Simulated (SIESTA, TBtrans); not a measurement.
# Green-function transport: 13 atomic layers of AlAs(001), As-terminated, between Pd(100) leads (relaxed at zero bias, lead layers held)

Which level of theory is enough for the transmission of 13 atomic layers of AlAs(001), As-terminated, between Pd(100) leads (relaxed at zero bias, lead layers held)? The current runs along the third cell vector; the first and last atoms are layers of the leads.

Program: SIESTA 5.4.2 and TBtrans 5.4.2. Level of theory: PBE, numerical atomic orbitals (DZP), PseudoDojo norm-conserving files converted to PSML; other levels are named step by step, in the first sound run; inputs show where later runs differ. Results are calculated unless marked as measured.

In doubt: a PseudoDojo file used here is known to give poor structures and forces, which bears on pressures, cells, forces and phonons.

### 1. The structure

The cell holds 39 atoms: 26 Pd, 7 As and 6 Al. Cell: a = 3.940 Å, b = 3.940 Å, c = 44.831 Å, α = 90.0°, β = 90.0°, γ = 90.0°. Regions: left electrode layer, 8 atoms (8 Pd); scattering region, 23 atoms (10 Pd, 7 As and 6 Al); right electrode layer, 8 atoms (8 Pd). The structure's axis is c.

### 2. Relaxing the channel

Contact distances set the coupling to the leads, so they are relaxed before any transport step; the lead layers are held so that they stay copies of the electrode cell.

RELAX.fdf reads:

```
SystemLabel RELAX
NumberOfAtoms 39
NumberOfSpecies 3
%block ChemicalSpeciesLabel
  1 46 Pd
  2 33 As
  3 13 Al
%endblock ChemicalSpeciesLabel
LatticeConstant 1.0 Ang
%block LatticeVectors
  3.940000 0.000000 0.000000
  0.000000 3.940000 0.000000
  0.000000 0.000000 44.831341
%endblock LatticeVectors
AtomicCoordinatesFormat Ang
%block AtomicCoordinatesAndAtomicSpecies
  0.000000 0.000000 0.985000 1
  1.970000 1.970000 0.985000 1
  1.970000 0.000000 2.955000 1
  0.000000 1.970000 2.955000 1
  0.000000 0.000000 4.925000 1
  1.970000 1.970000 4.925000 1
  1.970000 0.000000 6.895000 1
  0.000000 1.970000 6.895000 1
  0.000000 0.000000 8.865000 1
  1.970000 1.970000 8.865000 1
  1.970000 0.000000 10.835000 1
  0.000000 1.970000 10.835000 1
  0.000000 0.000000 12.622372 2
  1.970000 0.000000 14.090422 3
  1.970000 1.970000 15.558472 2
  0.000000 1.970000 17.026521 3
  0.000000 0.000000 18.494571 2
  1.970000 0.000000 19.962621 3
  1.970000 1.970000 21.430670 2
  0.000000 1.970000 22.898720 3
  0.000000 0.000000 24.366770 2
  1.970000 0.000000 25.834819 3
  1.970000 1.970000 27.302869 2
  0.000000 1.970000 28.770919 3
  0.000000 0.000000 30.238968 2
  1.970000 0.000000 32.026341 1
  0.000000 1.970000 32.026341 1
  0.000000 0.000000 33.996341 1
  1.970000 1.970000 33.996341 1
  1.970000 0.000000 35.966341 1
  0.000000 1.970000 35.966341 1
  0.000000 0.000000 37.936341 1
  1.970000 1.970000 37.936341 1
  1.970000 0.000000 39.906341 1
  0.000000 1.970000 39.906341 1
  0.000000 0.000000 41.876341 1
  1.970000 1.970000 41.876341 1
  1.970000 0.000000 43.846341 1
  0.000000 1.970000 43.846341 1
%endblock AtomicCoordinatesAndAtomicSpecies
XC.Functional GGA
XC.Authors PBE
PAO.BasisSize DZP
PAO.EnergyShift 0.01 Ry
PAO.SplitNorm 0.15
Mesh.Cutoff 200 Ry
ElectronicTemperature 1200 K
Spin non-polarized
MaxSCFIterations 70
SCF.MustConverge true
SCF.DM.Tolerance 0.001
SCF.H.Tolerance 0.01 eV
SCF.Mixer.Method Pulay
SCF.Mixer.Weight 0.06
SCF.Mixer.History 8
WriteMullikenPop 1
%block kgrid.MonkhorstPack
  4 0 0 0.0
  0 4 0 0.0
  0 0 1 0.0
%endblock kgrid.MonkhorstPack
Diag.ParallelOverK true
MD.TypeOfRun Broyden
MD.Steps 14
MD.MaxForceTol 0.1 eV/Ang
MD.MaxDispl 0.15 Ang
Geometry.Must.Converge false
WriteForces true
WriteMDXmol true
%block Geometry.Constraints
  atom [1 -- 8]
  atom [32 -- 39]
%endblock Geometry.Constraints
```

Started as:

```
> OMP_NUM_THREADS=1 mpirun -n 4 siesta RELAX.fdf > relax.out
```

What it wrote:

```text
[set-up: chosen lines alone; mixer, timer, moment and ruler lines and repeats of a warning are left out throughout]
                           *  WELCOME TO SIESTA  *
reinit: Reading from file RELAX.fdf
reinit: System Label: RELAX
Semicore shell(s) with  8 electrons included in the valence for Pd
Semicore shell(s) with 10 electrons included in the valence for As
%block PAO.Basis                 # Define Basis set
# WARNING: This information might be incomplete!
Pd                    5                    # Species label, number of l-shells
 n=4   0   1                         # n, l, Nzeta
   2.568
   1.000
 n=5   0   2                         # n, l, Nzeta
   7.504      5.540
   1.000      1.000
 n=4   1   1                         # n, l, Nzeta
   2.914
   1.000
 n=5   1   1                         # n, l, Nzeta
   7.504
   1.000
 n=4   2   2                         # n, l, Nzeta
   4.908      3.224
   1.000      1.000
As                    4                    # Species label, number of l-shells
 n=4   0   2                         # n, l, Nzeta
   4.878      3.442
   1.000      1.000
 n=4   1   2                         # n, l, Nzeta
   6.330      4.543
   1.000      1.000
 n=3   2   1                         # n, l, Nzeta
   2.547
   1.000
 n=4   2   1                         # n, l, Nzeta
   6.330
   1.000
Al                    2                    # Species label, number of l-shells
 n=3   0   2                         # n, l, Nzeta
   6.130      4.449
   1.000      1.000
 n=3   1   2 P   1                   # n, l, Nzeta, Polarization, NzetaPol
   7.969      5.883
   1.000      1.000
%endblock PAO.Basis
siesta: System type = bulk
initatomlists: Number of atoms, orbitals, and projectors:     39   698   702
redata: Spin configuration                          = none
redata: Mesh Cutoff                                 =   200.0000 Ry
redata: Max. number of SCF Iter                     =       70
Total number of electrons:   591.000000
siesta: k-grid: Number of k-points = 11
  [ 1 -- 8 ]
  [ 32 -- 39 ]
                        Begin Broyden opt. move =      0
Attempting to read DM from file... Failed...
InitMesh: MESH = 36 x 36 x 384 = 497664
InitMesh: Mesh cutoff (required, used) =   200.000   202.769 Ry
[...]
iscf     Eharris(eV)        E_KS(eV)     FreeEng(eV)     dDmax    Ef(eV) dHmax(eV)
   scf:    1  -116116.817845  -116346.176038  -116347.765610  1.333353 -4.760421 53.462872
   scf:    2   -70507.625438  -101655.338978  -101656.572691  0.721554 -2.955723**********
   scf:    3  -114121.410348  -116257.381019  -116258.926217  0.724125 -4.599913 85.269939
   scf:    4  -116350.553001  -116398.518973  -116400.182687  0.124813 -4.714176 14.838760
   scf:    5  -116327.442782  -116382.430538  -116384.082576  0.055658 -4.720318 39.413825
   scf:    6  -116394.758456  -116400.819455  -116402.474148  0.024361 -4.721829 17.428047
   scf:    7  -116408.076614  -116405.793435  -116407.445146  0.027796 -4.729201 10.389992
   scf:    8  -116406.245916  -116406.720627  -116408.372756  0.022570 -4.738878  8.528596
   scf:    9  -116408.585019  -116408.178356  -116409.830271  0.017210 -4.746702  5.925890
   scf:   10  -116410.154323  -116409.334139  -116410.974186  0.035503 -4.778085  2.618958
   scf:   11  -116409.805443  -116409.698983  -116411.323656  0.036666 -4.820667  0.497379
   scf:   12  -116409.699565  -116409.705689  -116411.330661  0.002688 -4.821657  0.645296
[... 95 or more further cycles, with the geometry moves between them ...]
   scf:    7  -116409.357615  -116408.523711  -116410.108543  0.003660 -4.728466  7.961461
   scf:    8  -116410.330011  -116409.632958  -116411.214873  0.005905 -4.746946  4.056020
   scf:    9  -116410.009570  -116409.843424  -116411.424052  0.002215 -4.755219  2.750311
   scf:   10  -116410.046420  -116409.961323  -116411.541499  0.001422 -4.761965  1.527695
   scf:   11  -116410.015625  -116410.016357  -116411.596221  0.002001 -4.769429  0.120039
   scf:   12  -116410.016193  -116410.016364  -116411.596505  0.000416 -4.769969  0.094865
   scf:   13  -116410.015738  -116410.016096  -116411.596614  0.000389 -4.769807  0.073404
   scf:   14  -116410.016012  -116410.016080  -116411.596636  0.000113 -4.769917  0.081993
   scf:   15  -116410.015818  -116410.016028  -116411.596684  0.000137 -4.769865  0.069544
   scf:   16  -116410.015818  -116410.015964  -116411.596787  0.000237 -4.770166  0.029962
   scf:   17  -116410.015602  -116410.015798  -116411.596809  0.000168 -4.770199  0.018209
   scf:   18  -116410.015843  -116410.015824  -116411.596816  0.000050 -4.770270  0.006087
SCF Convergence by DM+H criterion
max |DM_out - DM_in|         :     0.0000497734
max |H_out - H_in|      (eV) :     0.0060873632
SCF cycle converged after 18 iterations
[...]
siesta: E_KS(eV) =          -116410.0158
[...]
Max    0.076324    constrained
[...]
outcoor: Relaxed atomic coordinates (Ang):
[...]
siesta: Final energy (eV):
siesta:  Band Struct. =  -18386.413567
siesta:       Kinetic =   46791.028035
siesta:       Hartree =  409685.571599
siesta:         Edftu =       0.000000
siesta:       Eso     =       0.000000
siesta:    Ext. field =       0.000000
siesta:         Exch. =  -18563.394815
siesta:         Corr. =   -1102.946145
siesta:     Bulk bias =       0.000000
siesta:   Exch.-corr. =  -19666.340960
siesta:  Ion-electron = -868940.810437
siesta:       Ion-ion =  315720.535938
siesta:       Ekinion =       0.000000
siesta: D3 dispersion =       0.000000
siesta:         Total = -116410.015824
siesta:         Fermi =      -4.770270
[...]
WARNING: BASIS_ENTHALPY and BASIS_HARRIS_ENTHALPY files are deprecated. They will be removed in future releases.
[...]
Job completed
Job completed
```

Run time: 9.2 min. Hardware: 4 MPI ranks of Arm Neoverse V2, shared host; peak memory 1.5 GiB.

Relaxation path:

```tsv
step	energy less that of the first step (eV)
1	0.0000
2	-0.1087
3	-0.2906
4	-0.2828
```

The atoms that moved most (Å):

```tsv
atom	dx	dy	dz	length
Pd12	0.000	0.000	0.113	0.113
Pd26	0.000	0.000	-0.112	0.112
As25	0.000	0.000	0.095	0.095
As13	0.000	0.000	-0.094	0.094
Pd9	0.000	0.000	0.037	0.037
Pd28	0.000	0.000	-0.037	0.037
Al24	0.000	0.000	0.019	0.019
Al14	0.000	0.000	-0.018	0.018
```

The relaxed structure:

```xyz
39
Lattice="3.9400 0.0000 0.0000 0.0000 3.9400 0.0000 0.0000 0.0000 44.8313" Properties=species:S:1:pos:R:3 pbc="T T T"
Pd    0.0000    0.0000    0.9850
Pd    1.9700    1.9700    0.9850
Pd    1.9700    0.0000    2.9550
Pd    0.0000    1.9700    2.9550
Pd    0.0000    0.0000    4.9250
Pd    1.9700    1.9700    4.9250
Pd    1.9700    0.0000    6.8950
Pd    0.0000    1.9700    6.8950
Pd    0.0000    0.0000    8.9021
Pd    1.9700    1.9700    8.8519
Pd    1.9700    0.0000   10.8261
Pd    0.0000    1.9700   10.9477
As    0.0000    0.0000   12.5281
Al    1.9700    0.0000   14.0722
As    1.9700    1.9700   15.5522
Al    0.0000    1.9700   17.0300
As    0.0000    0.0000   18.4979
Al    1.9700    0.0000   19.9645
As    1.9700    1.9700   21.4296
Al    0.0000    1.9700   22.8954
As    0.0000    0.0000   24.3618
Al    1.9700    0.0000   25.8312
As    1.9700    1.9700   27.3103
Al    0.0000    1.9700   28.7902
As    0.0000    0.0000   30.3336
Pd    1.9700    0.0000   31.9146
Pd    0.0000    1.9700   32.0355
Pd    0.0000    0.0000   33.9598
Pd    1.9700    1.9700   34.0104
Pd    1.9700    0.0000   35.9723
Pd    0.0000    1.9700   35.9605
Pd    0.0000    0.0000   37.9363
Pd    1.9700    1.9700   37.9363
Pd    1.9700    0.0000   39.9063
Pd    0.0000    1.9700   39.9063
Pd    0.0000    0.0000   41.8763
Pd    1.9700    1.9700   41.8763
Pd    1.9700    0.0000   43.8463
Pd    0.0000    1.9700   43.8463
```

This step gave:

```
free energy                            : -116411.5968 eV
Fermi energy                           : -4.770 eV
orbitals                               : 698
largest force component on a free atom : 0.07632 eV/Å
geometry steps                         : 5
```

The path lists 4 of the run's 5 geometries; the energy of the last one is missing from the table. From the first geometry to the last the energy changes by -0.303 eV.

### 3. The electrode

This step: PBE, numerical atomic orbitals (DZP), PseudoDojo norm-conserving files converted to PSML; periodic bulk run (SIESTA 5.4.2).

System of this step: principal layer of the lead. The cell holds 8 atoms: 8 Pd. Cell: a = 3.940 Å, b = 3.940 Å, c = 7.880 Å, α = 90.0°, β = 90.0°, γ = 90.0°. The structure's axis is c.

First the electrode alone: a periodic run of one principal layer, saved for the self-energies. Its Fermi level is the reference for all that follows.

ELEC.fdf reads:

```
SystemLabel ELEC
NumberOfAtoms 8
NumberOfSpecies 3
%block ChemicalSpeciesLabel
  1 46 Pd
  2 33 As
  3 13 Al
%endblock ChemicalSpeciesLabel
LatticeConstant 1.0 Ang
%block LatticeVectors
  3.940000 0.000000 0.000000
  0.000000 3.940000 0.000000
  0.000000 0.000000 7.880000
%endblock LatticeVectors
AtomicCoordinatesFormat Ang
%block AtomicCoordinatesAndAtomicSpecies
  0.000000 0.000000 0.985000 1
  1.970000 1.970000 0.985000 1
  1.970000 0.000000 2.955000 1
  0.000000 1.970000 2.955000 1
  0.000000 0.000000 4.925000 1
  1.970000 1.970000 4.925000 1
  1.970000 0.000000 6.895000 1
  0.000000 1.970000 6.895000 1
%endblock AtomicCoordinatesAndAtomicSpecies
XC.Functional GGA
XC.Authors PBE
PAO.BasisSize DZP
PAO.EnergyShift 0.01 Ry
PAO.SplitNorm 0.15
Mesh.Cutoff 300 Ry
ElectronicTemperature 300 K
Spin non-polarized
MaxSCFIterations 200
SCF.MustConverge true
SCF.DM.Tolerance 0.0001
SCF.H.Tolerance 0.001 eV
SCF.Mixer.Method Pulay
SCF.Mixer.Weight 0.05
SCF.Mixer.History 10
WriteMullikenPop 1
%block kgrid.MonkhorstPack
  8 0 0 0.0
  0 8 0 0.0
  0 0 12 0.0
%endblock kgrid.MonkhorstPack
Diag.ParallelOverK true
TS.HS.Save true
TS.DE.Save true
```

Started as:

```
> OMP_NUM_THREADS=1 mpirun -n 4 siesta ELEC.fdf > periodic.lead.out
```

What it wrote:

```text
[set-up: chosen lines alone; mixer, timer, moment and ruler lines and repeats of a warning are left out throughout]
                           *  WELCOME TO SIESTA  *
reinit: Reading from file ELEC.fdf
reinit: System Label: ELEC
Semicore shell(s) with  8 electrons included in the valence for Pd
Semicore shell(s) with 10 electrons included in the valence for As
%block PAO.Basis                 # Define Basis set
# WARNING: This information might be incomplete!
Pd                    5                    # Species label, number of l-shells
 n=4   0   1                         # n, l, Nzeta
   2.568
   1.000
 n=5   0   2                         # n, l, Nzeta
   7.504      5.540
   1.000      1.000
 n=4   1   1                         # n, l, Nzeta
   2.914
   1.000
 n=5   1   1                         # n, l, Nzeta
   7.504
   1.000
 n=4   2   2                         # n, l, Nzeta
   4.908      3.224
   1.000      1.000
As                    4                    # Species label, number of l-shells
 n=4   0   2                         # n, l, Nzeta
   4.878      3.442
   1.000      1.000
 n=4   1   2                         # n, l, Nzeta
   6.330      4.543
   1.000      1.000
 n=3   2   1                         # n, l, Nzeta
   2.547
   1.000
 n=4   2   1                         # n, l, Nzeta
   6.330
   1.000
Al                    2                    # Species label, number of l-shells
 n=3   0   2                         # n, l, Nzeta
   6.130      4.449
   1.000      1.000
 n=3   1   2 P   1                   # n, l, Nzeta, Polarization, NzetaPol
   7.969      5.883
   1.000      1.000
%endblock PAO.Basis
siesta: System type = bulk
initatomlists: Number of atoms, orbitals, and projectors:      8   152   144
redata: Spin configuration                          = none
redata: Mesh Cutoff                                 =   300.0000 Ry
redata: Max. number of SCF Iter                     =      200
Total number of electrons:   144.000000
siesta: k-grid: Number of k-points = 424
Attempting to read DM from file... Failed...
InitMesh: MESH = 48 x 48 x 90 = 207360
InitMesh: Mesh cutoff (required, used) =   300.000   360.524 Ry
[...]
iscf     Eharris(eV)        E_KS(eV)     FreeEng(eV)     dDmax    Ef(eV) dHmax(eV)
   scf:    1   -29450.066745   -29485.292289   -29485.331885  0.466571 -4.824968  2.659064
   scf:    2   -29486.029108   -29485.668582   -29485.708199  0.018758 -4.911695  2.321378
   scf:    3   -29487.309479   -29486.851105   -29486.894308  0.125806 -5.512921  0.027051
   scf:    4   -29486.844147   -29486.848242   -29486.892102  0.005801 -5.543916  0.088212
   scf:    5   -29486.850481   -29486.850116   -29486.894755  0.006351 -5.534620  0.002425
   scf:    6   -29486.848281   -29486.849373   -29486.894194  0.002843 -5.549142  0.050518
   scf:    7   -29486.850560   -29486.850156   -29486.894755  0.002949 -5.534422  0.003205
   scf:    8   -29486.850127   -29486.850142   -29486.894756  0.000171 -5.535401  0.000379
mix: Pulay -- inversion failed, > SVD [rank/size] 4 / 7
   scf:    9   -29486.850152   -29486.850147   -29486.894757  0.000037 -5.535517  0.000171
SCF Convergence by DM+H criterion
max |DM_out - DM_in|         :     0.0000367670
max |H_out - H_in|      (eV) :     0.0001705809
SCF cycle converged after 9 iterations
[...]
siesta: E_KS(eV) =           -29486.8501
[...]
Max    0.006461    constrained
[...]
siesta: Final energy (eV):
siesta:  Band Struct. =   -4726.571936
siesta:       Kinetic =    9874.526635
siesta:       Hartree =    5747.681278
siesta:         Edftu =       0.000000
siesta:       Eso     =       0.000000
siesta:    Ext. field =       0.000000
siesta:         Exch. =   -4340.853594
siesta:         Corr. =    -261.008606
siesta:     Bulk bias =       0.000000
siesta:   Exch.-corr. =   -4601.862201
siesta:  Ion-electron =  -22291.705460
siesta:       Ion-ion =  -18215.490399
siesta:       Ekinion =       0.000000
siesta: D3 dispersion =       0.000000
siesta:         Total =  -29486.850147
siesta:         Fermi =      -5.535517
[...]
WARNING: BASIS_ENTHALPY and BASIS_HARRIS_ENTHALPY files are deprecated. They will be removed in future releases.
[...]
Mulliken Atomic Populations:
Atom #   charge [q] valence [e]  Species
     1     0.000000   18.000000  Pd
     2     0.000000   18.000000  Pd
     3     0.000000   18.000000  Pd
     4     0.000000   18.000000  Pd
     5    -0.000000   18.000000  Pd
     6    -0.000000   18.000000  Pd
     7    -0.000000   18.000000  Pd
     8    -0.000000   18.000000  Pd
--------------------
 Total    -0.000000
[...]
Job completed
Job completed
```

It took 25 s on 4 MPI ranks; peak memory 0.89 GiB.

Numbers from this step:

```yaml
free_energy: -29486.8948 eV
fermi_energy: -5.536 eV
orbitals: 152
largest_coupling_past_the_next_principal_layer: 0 eV
```

SIESTA lists orbital radii in bohr. The longest on the lead's atoms, 7.50 bohr, is 3.97 Å, so two such orbitals overlap up to 7.94 Å; the nearest atoms of layers two apart are 10.05 Å apart. The projectors of the pseudopotentials let the Hamiltonian reach a little farther than the overlap.

A principal layer may touch only the next one. The stored Hamiltonian has no element past the next layer.

(Continued in part 2 of 3.)

[Logs are printed without paths, hosts, clocks, repeated set-up lines and the standing remarks that a program may print on its own settings, such as how far it seeks lower states.]

[Hosts, paths, dates, database ids (printed as entryN), source tags and the programs' standing remarks are cut or masked in the printed files.]

[The hand estimate by Mott's formula is printed only where it lies within 25 % of the full integral.]
